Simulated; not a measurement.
# Pd/LiH/Pd: point defects in the barrier, part 3 of 3

The clean Pd/LiH/Pd junction against two with a defect, one in every cell. Both electrodes are Pd fcc(001) sqrt2 x sqrt2; the barrier is LiH rock salt(001) sqrt2 x sqrt2 (non-polar). In the first transport cell, after relaxation, the nearest pair of electrode and barrier is Pd–Li at 2.82 Å, along the normal, at the lower face and Pd–Li at 2.82 Å, along the normal, at the upper one. The defect repeats every 4.0 Å in its plane, so the defects form a dense ordered sheet. All share a net of side 4.01 Å, which strains the lower electrode by +1.8 % and the barrier by +0.0 %, against typed lattice constants near PBE's. The first steps treat the bulk electrodes alone.

PBE DFT, plane waves, PAW files (the session's first sound run).

So far, transmission at the Fermi level (a spin, zone mean): step 4 (the open system: T(E), inserted clean, gap between the electrodes 11.59 Å) 0.114; step 5 (conductance, inserted clean, gap between the electrodes 11.59 Å) 0.110; step 7 (transmission over a wide range of energy, inserted Li vacancy in the middle …) 0.0651; step 8 (conductance on a fine mesh, inserted Li vacancy in the middle, gap between the …) 0.0618.

### 10. Transmission over a wide range of energy, inserted H vacancy at the lower face, gap between the electrodes 11.71 Å

This step: PBE DFT, plane waves, PAW files; ballistic transmission by layer matching between semi-infinite leads.

System of this step: Pd/LiH/Pd with H vacancy at the lower face. The cell holds 59 atoms: 44 Pd, 7 H and 8 Li. Its edges and angles: a = 4.010 Å, b = 4.010 Å, c = 64.167 Å, α = 90.0°, β = 90.0°, γ = 90.0°. Regions: left electrode, 22 atoms (22 Pd); barrier, 15 atoms (7 H and 8 Li); right electrode, 22 atoms (22 Pd). Vacuum lies along c.

The input, input.yaml:

```yaml
crystal:
  lattice:
    - [4.01, 0.0, 0.0]
    - [0.0, 4.01, 0.0]
    - [0.0, 0.0, 64.1666857141]
  atoms:
    - { symbol: Pd, position: [0.0, 0.0, 0.1090908767] }
    - { symbol: Pd, position: [0.5, 0.5, 0.1090908767] }
    - { symbol: Pd, position: [0.5, 0.0, 0.1390903714] }
    - { symbol: Pd, position: [0.0, 0.5, 0.1390903714] }
    - { symbol: Pd, position: [0.0, 0.0, 0.169089866] }
    - { symbol: Pd, position: [0.5, 0.5, 0.169089866] }
    - { symbol: Pd, position: [0.5, 0.0, 0.1990893607] }
    - { symbol: Pd, position: [0.0, 0.5, 0.1990893607] }
[... 47 atom lines left out ...]
    - { symbol: Pd, position: [0.0, 0.0, 0.8609096286] }
    - { symbol: Pd, position: [0.5, 0.5, 0.8609096286] }
    - { symbol: Pd, position: [0.5, 0.0, 0.8909091233] }
    - { symbol: Pd, position: [0.0, 0.5, 0.8909091233] }
kpoints:
  mp_grid: { grid: [8, 8, 1] }
scf:
  occupations: { method: fermi_dirac, width: 0.1 }
  max_iter: 150
hamiltonian:
  xc: pbe
output:
  transmission:
    kmesh: [8, 8]
    e_range: [-2.1, 2.1]
    de: 0.07
    leads: [[8, 10], [47, 49]]
  dos: { projected: true, e_range: [-6, 5], de: 0.05 }
  write_potential: true
  write_density: true
  volumetric_format: npy
```

Started as:

```console
$ dft run input.yaml --threads 8 --pin off --max-ram 40960MiB --backend cuda --events-out ev --progress --plain --runs-dir out --max-vram 78GiB
```

Wall time 30 s (1 × NVIDIA GB200 with 8 threads of Arm Neoverse V2, shared host); peak memory 5.1 GiB; 3.1 min of CPU time.

At the Fermi level the transmission is 0.019, as a zone mean for one spin on this coarse mesh. At the Fermi level the layers of this cell's barrier hold from 0.012 to 0.1 states an eV and atom. In the worse lead the potential repeats within 1.8 meV, which the program lets pass.

### 11. Conductance, inserted H vacancy at the lower face, gap between the electrodes 11.71 Å

input.yaml, as its differences from that of step 10:

```diff
@@ -74,9 +74,5 @@
   transmission:
-    kmesh: [8, 8]
-    e_range: [-2.1, 2.1]
-    de: 0.07
+    kmesh: [16, 16]
+    e_range: [-0.26, 0.27]
+    de: 0.0375
     leads: [[8, 10], [47, 49]]
-  dos: { projected: true, e_range: [-6, 5], de: 0.05 }
-  write_potential: true
-  write_density: true
-  volumetric_format: npy
```

The job ended after 57 s (1 × NVIDIA GB200 with 8 threads; peak memory 1.9 GiB; 6.2 min of CPU time).

G = 9.5e12 S/m² (1/G = 0.105 Ω µm²), 0.17 times the clean junction. Apart from band edges and resonances, the largest error estimate is 9.7 %, from the mesh across the current. For edges and narrow resonances that could lie between the energies solved the program puts 22 %, while dropping every other energy moves G by 0.7 %. In the worse lead the potential repeats within 1.8 meV, which the program lets pass.

### 12. The runs side by side

This step: Conductance with and without a point defect in the barrier.

No new run: the results side by side.

The runs:

| level | run | G (S/m²) | resistance beyond half of each lead's own (Ω µm²) | core seconds |
| --- | --- | --- | --- | --- |
| clean | converged | 5.51e13 | 0.01748 | 367.9 |
| Li vacancy in the middle | converged | 3.16e13 | 0.03094 | 443.2 |
| H vacancy at the lower face | converged | 9.54e12 | 0.1042 | 373.2 |

### 13. A repeat with changed settings

This step: PBE DFT, plane waves, PAW files; ballistic transmission by layer matching between semi-infinite leads; changed: output.transmission.leads = null.

System of this step: Pd/LiH/Pd. The cell holds 60 atoms: 44 Pd, 8 H and 8 Li. Its edges and angles: a = 4.010 Å, b = 4.010 Å, c = 64.039 Å, α = 90.0°, β = 90.0°, γ = 90.0°. Regions: left electrode, 22 atoms (22 Pd); barrier, 16 atoms (8 H and 8 Li); right electrode, 22 atoms (22 Pd). Vacuum lies along c.

This run repeats an earlier one, its twin (the spectrum run, 4 atomic planes between the electrodes, clean), with one setting changed (output.transmission.leads; files written aside). It is meant to test whether the program finds a usable lead, or takes the one named. Where the input is shown as a difference, that is against the step before, not the twin.

The input, input.yaml:

```yaml
crystal:
  lattice:
    - [4.01, 0.0, 0.0]
    - [0.0, 4.01, 0.0]
    - [0.0, 0.0, 64.0393590777]
  atoms:
    - { symbol: Pd, position: [0.0, 0.0, 0.1093077773] }
    - { symbol: Pd, position: [0.5, 0.5, 0.1093077773] }
    - { symbol: Pd, position: [0.5, 0.0, 0.1393669186] }
    - { symbol: Pd, position: [0.0, 0.5, 0.1393669186] }
    - { symbol: Pd, position: [0.0, 0.0, 0.16942606] }
    - { symbol: Pd, position: [0.5, 0.5, 0.16942606] }
    - { symbol: Pd, position: [0.5, 0.0, 0.1994852013] }
    - { symbol: Pd, position: [0.0, 0.5, 0.1994852013] }
[... 48 atom lines left out ...]
    - { symbol: Pd, position: [0.0, 0.0, 0.8606330814] }
    - { symbol: Pd, position: [0.5, 0.5, 0.8606330814] }
    - { symbol: Pd, position: [0.5, 0.0, 0.8906922227] }
    - { symbol: Pd, position: [0.0, 0.5, 0.8906922227] }
kpoints:
  mp_grid: { grid: [8, 8, 1] }
scf:
  occupations: { method: fermi_dirac, width: 0.1 }
  max_iter: 150
hamiltonian:
  xc: pbe
output:
  transmission: { kmesh: [8, 8], e_range: [-2.1, 2.1], de: 0.07 }
  dos: { projected: true, e_range: [-6, 5], de: 0.05 }
  write_potential: true
  write_density: true
  volumetric_format: npy
```

Run time: 28 s. Hardware: 1 × NVIDIA GB200 with 8 threads; peak memory 5 GiB.

This number moved little. The transmission at the Fermi level, both spins, is 0.228 against 0.228 in the twin: no change within 1 %.

### 14. Summary of results

```yaml
conductance_clean: 5.5e13 S/m²
conductance_li_vacancy_in_the_middle: 3.2e13 S/m²
conductance_h_vacancy_at_the_lower_face: 9.5e12 S/m²
```

In words: With Li vacancy in the middle the conductance is 0.57 times that of the clean junction. With H vacancy at the lower face the conductance is 0.17 times that of the clean junction. For band edges and narrow resonances between the energies solved the program's estimate reaches 22 %, so such features can't be ruled out. The program's largest other error estimate on these conductances is 16 %, from the mesh across the current. No spin-orbit coupling, phonons, disorder or image charges enter; the interfaces are ordered, one cell wide and lattice-matched by strain. Semilocal gaps are too small, which can bring a band edge of the barrier nearer to the Fermi level than it is. One defect in so small a cell is a dense ordered array, not an isolated defect.

[Logs are printed without paths, hosts, clocks, repeated set-up lines and the standing remarks that a program may print on its own settings, such as how far it seeks lower states.]

[Hosts, paths, dates, database ids (printed as entryN), source tags and the programs' standing remarks are cut or masked in the printed files.]
